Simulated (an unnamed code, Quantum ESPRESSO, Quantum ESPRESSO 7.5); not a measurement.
# Ballistic transmission: vacuum gap of 7.0 Å between two Nb(110) faces

Aim: the zero-bias transmission with pwcond for this junction: vacuum gap of 7.0 Å between two Nb(110) faces.

Calculated with Quantum ESPRESSO 7.5; plane-wave DFT, PBEsol, GBRV ultrasoft pseudopotentials (cross-check by the unnamed code with PAW datasets).

### 1. The structure

The cell holds 16 atoms: 16 Nb. Its edges and angles: a = 3.320 Å, b = 2.875 Å, c = 42.214 Å, α = 90.0°, β = 90.0°, γ = 54.7°. It derives from Nb. Regions: left lead, 8 atoms (8 Nb); right lead, 8 atoms (8 Nb). The structure is stacked along c, and the current runs across the ab planes.

### 2. Ground state

One periodic cell holds a stretch of lead, the junction and more lead; the atoms stay as built.

scf.in reads:

```
&control
  prefix = 'scf'
  outdir = './out'
  pseudo_dir = './pseudo'
  calculation = 'scf'
  tprnfor = .true.
/
&system
  ibrav = 0
  nat = 16
  ntyp = 1
  ecutwfc = 40
  ecutrho = 200
  occupations = 'smearing'
  smearing = 'mv'
  degauss = 0.01
/
&electrons
  conv_thr = 1e-07
  mixing_beta = 0.25
  electron_maxstep = 120
  mixing_mode = 'local-TF'
/
ATOMIC_SPECIES
  Nb  92.9064  nb_pbesol_v1.uspp.F.UPF
CELL_PARAMETERS angstrom
  3.32000000000000 0.00000000000000 0.00000000000000
  1.66000000000000 2.34759451353934 0.00000000000000
  0.00000000000000 0.00000000000000 42.21391770309006
ATOMIC_POSITIONS crystal
  Nb  0.000000000000 0.000000000000 0.000000000000
  Nb  0.500000000000 0.000000000000 0.055611860762
  Nb  0.000000000000 0.000000000000 0.111223721525
  Nb  0.500000000000 0.000000000000 0.166835582287
  Nb  0.000000000000 0.000000000000 0.222447443050
  Nb  0.500000000000 0.000000000000 0.278059303812
  Nb  0.000000000000 0.000000000000 0.333671164574
  Nb  0.500000000000 0.000000000000 0.389283025337
  Nb  0.000000000000 0.000000000000 0.555105113901
  Nb  0.500000000000 0.000000000000 0.610716974663
  Nb  0.000000000000 0.000000000000 0.666328835426
  Nb  0.500000000000 0.000000000000 0.721940696188
  Nb  0.000000000000 0.000000000000 0.777552556950
  Nb  0.500000000000 0.000000000000 0.833164417713
  Nb  0.000000000000 0.000000000000 0.888776278475
  Nb  0.500000000000 0.000000000000 0.944388139238
K_POINTS automatic
  9 10 1 0 0 0
```

Command:

```console
OMP_NUM_THREADS=1 mpirun -n 4 pw.x -nk 4 -in scf.in > scf.out
```

The program printed:

```text
Program PWSCF v.7.5 starts
[citation notice left out]

     Parallel version (MPI & OpenMP), running on       4 processor cores
     Number of MPI processes:                 4
     Threads/MPI process:                     1

     MPI processes distributed on     1 nodes
[...]
Current dimensions of program PWSCF are:
     Max number of different atomic species (ntypx) = 10
     Max number of k-points (npk) =  40000
     Max angular momentum in pseudopotentials (lmaxx) =  4
     Message from routine setup:
     using ibrav=0 with symmetry is DISCOURAGED, use correct ibrav instead

     K-points division:     npool     =       4
     Subspace diagonalization in iterative solution of the eigenvalue problem:
     a serial algorithm will be used

     G-vector sticks info
     --------------------
     sticks:   dense  smooth     PW     G-vecs:    dense   smooth      PW
     Sum         449     345    129               106083    75629   15641

     Using Slab Decomposition

     bravais-lattice index     =            0
     lattice parameter (alat)  =       6.2739  a.u.
     unit-cell volume          =    2220.3091 (a.u.)^3
     number of atoms/cell      =           16
     number of atomic types    =            1
     number of electrons       =       208.00
     number of Kohn-Sham states=          125
     kinetic-energy cutoff     =      40.0000  Ry
     charge density cutoff     =     200.0000  Ry
     scf convergence threshold =      1.0E-07
     mixing beta               =       0.2500
     number of iterations used =            8  local-TF  mixing
     Exchange-correlation= SLA  PW   PSX  PSC
                           (   1   4  10   8   0   0   0)

     celldm(1)=   6.273891  celldm(2)=   0.000000  celldm(3)=   0.000000
     celldm(4)=   0.000000  celldm(5)=   0.000000  celldm(6)=   0.000000

     crystal axes: (cart. coord. in units of alat)
               a(1) = (   1.000000   0.000000   0.000000 )
               a(2) = (   0.500000   0.707107   0.000000 )
               a(3) = (   0.000000   0.000000  12.715035 )

     reciprocal axes: (cart. coord. in units 2 pi/alat)
               b(1) = (  1.000000 -0.707107  0.000000 )
               b(2) = (  0.000000  1.414214  0.000000 )
               b(3) = (  0.000000  0.000000  0.078647 )

     PseudoPot. # 1 for Nb read from file:
     ./pseudo/nb_pbesol_v1.uspp.F.UPF
     Pseudo is Ultrasoft + core correction, Zval = 13.0
     Generated by new atomic code, or converted to UPF format
     Using radial grid of  887 points,  6 beta functions with:
                l(1) =   0
                l(2) =   0
                l(3) =   1
                l(4) =   1
                l(5) =   2
                l(6) =   2
     Q(r) pseudized with  6 coefficients,  rinner =    1.000   1.000   1.000
                                                       1.000   1.000

     atomic species   valence    mass     pseudopotential
     Nb               13.00    92.90640     Nb( 1.00)

      4 Sym. Ops. (no inversion) found

   Cartesian axes

     site n.     atom                  positions (alat units)
         1        Nb     tau(   1) = (   0.0000000   0.0000000   0.0000000  )
         2        Nb     tau(   2) = (   0.5000000   0.0000000   0.7071068  )
         3        Nb     tau(   3) = (   0.0000000   0.0000000   1.4142136  )
         4        Nb     tau(   4) = (   0.5000000   0.0000000   2.1213203  )
         5        Nb     tau(   5) = (   0.0000000   0.0000000   2.8284271  )
         6        Nb     tau(   6) = (   0.5000000   0.0000000   3.5355339  )
         7        Nb     tau(   7) = (   0.0000000   0.0000000   4.2426407  )
         8        Nb     tau(   8) = (   0.5000000   0.0000000   4.9497475  )
         9        Nb     tau(   9) = (   0.0000000   0.0000000   7.0581812  )
        10        Nb     tau(  10) = (   0.5000000   0.0000000   7.7652880  )
        11        Nb     tau(  11) = (   0.0000000   0.0000000   8.4723948  )
        12        Nb     tau(  12) = (   0.5000000   0.0000000   9.1795015  )
        13        Nb     tau(  13) = (   0.0000000   0.0000000   9.8866083  )
        14        Nb     tau(  14) = (   0.5000000   0.0000000  10.5937151  )
        15        Nb     tau(  15) = (   0.0000000   0.0000000  11.3008219  )
        16        Nb     tau(  16) = (   0.5000000   0.0000000  12.0079287  )

     number of k points=    46  Marzari-Vanderbilt smearing, width (Ry)=  0.0100
                       cart. coord. in units 2pi/alat
        k(    1) = (   0.0000000   0.0000000   0.0000000), wk =   0.0222222
        k(    2) = (   0.0000000   0.1414214   0.0000000), wk =   0.0444444
        k(    3) = (   0.0000000   0.2828427   0.0000000), wk =   0.0444444
        k(    4) = (   0.0000000   0.4242641   0.0000000), wk =   0.0444444
        k(    5) = (   0.0000000   0.5656854   0.0000000), wk =   0.0444444
        k(    6) = (   0.0000000  -0.7071068   0.0000000), wk =   0.0222222
        k(    7) = (   0.1111111  -0.0785674   0.0000000), wk =   0.0444444
        k(    8) = (   0.1111111   0.0628539   0.0000000), wk =   0.0444444
        k(    9) = (   0.1111111   0.2042753   0.0000000), wk =   0.0444444
        k(   10) = (   0.1111111   0.3456966   0.0000000), wk =   0.0444444
[...]
k(   46) = (   0.4444444  -0.4556910   0.0000000), wk =   0.0444444

     Dense  grid:   106083 G-vectors     FFT dimensions: (  30,  25, 360)

     Smooth grid:    75629 G-vectors     FFT dimensions: (  25,  24, 324)

     Estimated max dynamical RAM per process >     452.38 MB

     Estimated total dynamical RAM >       1.69 GB

     Check: negative core charge=   -0.000002

     Initial potential from superposition of free atoms

     starting charge     207.9603, renormalised to     208.0000
     Starting wfcs are  208 randomized atomic wfcs

     total cpu time spent up to now is       20.9 secs

     per-process dynamical memory:   336.7 Mb

     Self-consistent Calculation

     iteration #  1     ecut=    40.00 Ry     beta= 0.25
     Davidson diagonalization with overlap
     ethr =  1.00E-02,  avg # of iterations =  2.0

     total cpu time spent up to now is       57.4 secs

     total energy              =   -1887.02712062 Ry
     estimated scf accuracy    <      36.04711262 Ry

     iteration #  2     ecut=    40.00 Ry     beta= 0.25
[...]
total energy              =   -1886.61454986 Ry
     estimated scf accuracy    <      12.08652278 Ry

     iteration #  3     ecut=    40.00 Ry     beta= 0.25
[...]
-14.5927 -14.5926 -14.5839 -14.5833 -14.5799 -14.5796 -14.5786 -14.5783
   -14.5746 -14.5741 -14.5601 -14.5594 -14.5353 -14.5229 -14.5188 -14.4847
     9.6858   9.7875   9.9484  10.1691  10.4324  10.7355  11.0496  11.3592
    11.6196  11.8102  11.8274  11.8527  11.8993  11.9162  11.9544  11.9632
    13.9651  13.9955  14.0468  14.1247  14.2278  14.3551  14.5012  14.6601
    14.7230  14.8291  14.8497  14.9315  14.9958  15.0027  15.0920  15.1248
    15.1707  15.2435  15.2895  15.3219  15.3276  15.3941  15.4089  15.4358
    15.4392  15.4698  15.4771  15.4804  15.5206  15.6410  15.6475  15.6594
    15.8474  15.8846  15.9053  15.9203  15.9712  16.2211  16.5617  16.7644
    16.7883  16.8474  16.9080  16.9667  16.9874

          k = 0.0000 0.2828 0.0000 (  9581 PWs)   bands (ev):

   -39.3301 -39.3301 -39.0382 -39.0374 -39.0291 -39.0159 -38.9965 -38.9773
   -38.9548 -38.9330 -38.9107 -38.8870 -38.8667 -38.8467 -38.8337 -38.8274
   -15.7018 -15.7016 -15.6177 -15.5697 -15.5037 -15.4288 -15.3415 -15.2516
   -15.2349 -15.2349 -15.2196 -15.2135 -15.1491 -15.0655 -15.0555 -15.0389
   -15.0165 -15.0039 -14.9893 -14.9714 -14.9564 -14.9543 -14.9513 -14.9505
   -14.9196 -14.9196 -14.9149 -14.8709 -14.8263 -14.8227 -14.8215 -14.8182
   -14.8127 -14.8112 -14.8082 -14.8061 -14.7828 -14.7781 -14.7397 -14.7203
   -14.7011 -14.6664 -14.6497 -14.6413 -14.6283 -14.5773 -14.5209 -14.4868
    10.6853  10.7796  10.9278  11.1299  11.3684  11.6393  11.9173  12.1910
    12.4167  12.4257  12.4706  12.5452  12.6129  12.6350  12.7040  12.7055
    13.9392  13.9542  14.0166  14.0720  14.1335  14.1561  14.3130  14.5237
    14.6323  14.7655  14.8525  14.9062  14.9887  15.1331  15.1451  15.1455
    15.1694  15.1837  15.1897  15.2040  15.2382  15.2601  15.2783  15.3310
    15.4197  15.4207  15.4452  15.4892  15.5663  15.5930  15.6761  15.6883
    15.7065  15.7356  15.8861  16.0461  16.1597  16.1995  16.2012  16.3313
    16.5396  16.5684  16.7262  16.8082  16.8084

          k = 0.0000 0.4243 0.0000 (  9487 PWs)   bands (ev):

   -39.2679 -39.2679 -38.9701 -38.9699 -38.9587 -38.9468 -38.9291 -38.9121
   -38.8919 -38.8724 -38.8521 -38.8305 -38.8122 -38.7938 -38.7820 -38.7766
   -15.6216 -15.6216 -15.5378 -15.5376 -15.4955 -15.4595 -15.4135 -15.3751
   -15.3751 -15.3735 -15.3544 -15.3465 -15.3438 -15.3292 -15.3214 -15.3023
   -15.3005 -15.2815 -15.2806 -15.2038 -15.1862 -15.1623 -15.1500 -15.1499
   -15.1334 -15.0965 -15.0870 -15.0856 -15.0793 -15.0781 -15.0553 -15.0456
   -15.0093 -14.9806 -14.9626 -14.9171 -14.8989 -14.8721 -14.8318 -14.8130
   -14.7956 -14.7694 -14.7558 -14.7274 -14.6486 -14.5758 -14.5215 -14.4897
    11.5567  11.6498  11.7948  11.9887  12.2099  12.3205  12.3846  12.4383
    12.4899  12.6168  12.6599  12.7647  12.7746  12.7915  12.8180  12.8203
    12.8779  12.8949  12.9381  12.9460  12.9941  13.2005  13.4054  13.6188
    13.8387  14.0908  14.1678  14.2659  14.3436  14.4252  14.6057  14.6496
    14.8358  14.9357  15.0428  15.1825  15.2752  15.5108  15.5642  15.6559
    16.0581  16.3769  16.3789  16.4421  16.4964  16.5396  16.6849  16.7463
    16.7668  16.8978  16.9156  16.9752  16.9752  16.9973  16.9986  17.0670
    17.1109  17.2635  17.3700  17.3852  17.4242

          k = 0.0000 0.5657 0.0000 (  9395 PWs)   bands (ev):

   -39.2172 -39.2172 -38.9153 -38.9152 -38.9005 -38.8899 -38.8738 -38.8586
   -38.8403 -38.8227 -38.8042 -38.7843 -38.7676 -38.7506 -38.7399 -38.7351
   -15.8378 -15.8378 -15.6597 -15.6485 -15.6328 -15.6127 -15.5854 -15.5546
   -15.5208 -15.5131 -15.5097 -15.4860 -15.4860 -15.4809 -15.4466 -15.4118
   -15.3956 -15.3836 -15.3765 -15.3207 -15.3121 -15.3096 -15.3024 -15.2919
   -15.2774 -15.2707 -15.2471 -15.2173 -15.2089 -15.1661 -15.1458 -15.1186
   -15.0704 -15.0654 -15.0234 -14.9782 -14.9769 -14.9353 -14.8980 -14.8895
   -14.8709 -14.8567 -14.8030 -14.7192 -14.6434 -14.5736 -14.5221 -14.4920
    11.6246  11.7130  11.7779  11.8228  11.8492  11.8757  11.8941  11.9696
    12.0057  12.0305  12.1072  12.1603  12.2328  12.2733  12.3519  12.4347
    12.4556  12.5505  12.6001  12.6537  12.6740  12.6957  12.9238  13.2429
    13.6011  13.7400  13.8434  13.9996  14.0120  14.2506  14.4240  14.5576
    14.8765  14.9286  15.3323  15.3585  15.7916  15.8419  16.1932  16.3699
    16.6139  16.6160  16.9008  16.9146  16.9354  17.0471  17.0803  17.2992
    17.2997  17.5192  17.5823  17.6651  17.8856  18.0975  18.1000  18.1584
    18.3471  18.5151  18.6152  18.8920  18.9815

          k = 0.0000-0.7071 0.0000 (  9302 PWs)   bands (ev):

   -39.1977 -39.1977 -38.8943 -38.8943 -38.8781 -38.8679 -38.8524 -38.8380
   -38.8204 -38.8036 -38.7858 -38.7665 -38.7505 -38.7340 -38.7236 -38.7191
   -15.9394 -15.9394 -15.7754 -15.7615 -15.7419 -15.7174 -15.6857 -15.6500
   -15.6083 -15.5667 -15.5278 -15.5278 -15.5258 -15.4835 -15.4797 -15.4797
   -15.4462 -15.4130 -15.3890 -15.3753 -15.3646 -15.3517 -15.3461 -15.3207
   -15.3163 -15.2899 -15.2660 -15.2512 -15.2079 -15.2074 -15.1598 -15.1349
   -15.1110 -15.0634 -15.0552 -15.0164 -14.9742 -14.9693 -14.9366 -14.9092
   -14.8948 -14.8822 -14.7975 -14.7154 -14.6412 -14.5727 -14.5224 -14.4930
    11.5269  11.5412  11.5499  11.6044  11.6107  11.6316  11.7013  11.7387
    11.7660  11.8328  11.9045  11.9570  11.9880  12.0860  12.1560  12.2018
    12.2584  12.3145  12.3897  12.4288  12.4555  12.5006  12.8488  13.2447
    13.5872  13.6811  13.6923  13.8638  14.1066  14.1601  14.4195  14.6705
    14.7985  15.2141  15.2392  15.7377  15.7766  16.2868  16.3604  16.7921
    16.8186  16.8833  16.9274  16.9313  17.0123  17.1775  17.3679  17.4998
    17.5148  17.6004  17.6798  17.8189  17.8522  18.1387  18.1730  18.3470
    18.3946  18.8395  18.9765  19.3501  19.4947

[...]
the Fermi energy is    15.1603 ev

!    total energy              =   -1886.62682687 Ry
     estimated scf accuracy    <       0.00000007 Ry
     smearing contrib. (-TS)   =       0.00288524 Ry
     internal energy E=F+TS    =   -1886.62971212 Ry

     The total energy is F=E-TS. E is the sum of the following terms:
     one-electron contribution =   -3486.36204027 Ry
     hartree contribution      =    1832.78803510 Ry
     xc contribution           =    -292.40174302 Ry
     ewald contribution        =      59.34603608 Ry

     convergence has been achieved in  16 iterations

     Forces acting on atoms (cartesian axes, Ry/au):

     atom    1 type  1   force =     0.00000000    0.00000000    0.00012116
     atom    2 type  1   force =     0.00000000    0.00000000   -0.00009805
     atom    3 type  1   force =     0.00000000    0.00000000    0.00025465
     atom    4 type  1   force =     0.00000000    0.00000000    0.00048380
     atom    5 type  1   force =     0.00000000   -0.00000000    0.00013874
     atom    6 type  1   force =     0.00000000    0.00000000    0.00142799
     atom    7 type  1   force =     0.00000000    0.00000000    0.01286835
     atom    8 type  1   force =     0.00000000    0.00000000   -0.02873551
     atom    9 type  1   force =     0.00000000    0.00000000    0.02872619
     atom   10 type  1   force =     0.00000000    0.00000000   -0.01287687
     atom   11 type  1   force =     0.00000000   -0.00000000   -0.00143015
     atom   12 type  1   force =     0.00000000    0.00000000   -0.00013267
     atom   13 type  1   force =     0.00000000    0.00000000   -0.00047984
     atom   14 type  1   force =     0.00000000   -0.00000000   -0.00025177
     atom   15 type  1   force =     0.00000000    0.00000000    0.00010002
     atom   16 type  1   force =     0.00000000    0.00000000   -0.00011606

     Total force =     0.044577     Total SCF correction =     0.001278

[...]
=------------------------------------------------------------------------------=
   JOB DONE.
=------------------------------------------------------------------------------=
```

Wall time 9.8 min (4 MPI ranks of Arm Neoverse V2, shared host); peak memory 1.9 GiB.

Read from the output:

- free energy: -25668.8656 eV
- Fermi energy: 15.16 eV

The program's own clock; routines nest. Time by routine:

| routine | wall time (s) | calls |
| --- | --- | --- |
| PWSCF | 589.3 | 1 |
| electrons | 561.8 | 1 |
| c_bands | 495.1 | 16 |
| cegterg | 466 | 192 |
| h_psi | 262.1 | 767 |
| fftw | 168.9 | 132490 |
| vloc_psi | 153.4 | 767 |
| calbec | 82.03 | 1007 |
| sum_band | 60.86 | 16 |
| s_psi | 53.21 | 767 |
| add_vuspsi | 53.2 | 767 |
| h_psi:calbec | 53.04 | 767 |
| init_run | 20.8 | 1 |
| wfcinit | 20.38 | 1 |

The run needed 16 iterations to bring the estimated error under 1e-07 Ry; the largest force on any atom, held or free, is 0.74 eV/Å.

[end of part 1 of 4]

[Logs are printed without paths, hosts, clocks, repeated set-up lines and the standing remarks that a program may print on its own settings, such as how far it seeks lower states.]

[Hosts, paths, dates, database ids (printed as entryN), source tags and the programs' standing remarks are cut or masked in the printed files.]

[Maps of the electrostatic potential energy from the unnamed code leave out the sawtooth potential of an applied field or a dipole correction, so their vacuum need not be flat; planar profiles and work functions include it.]
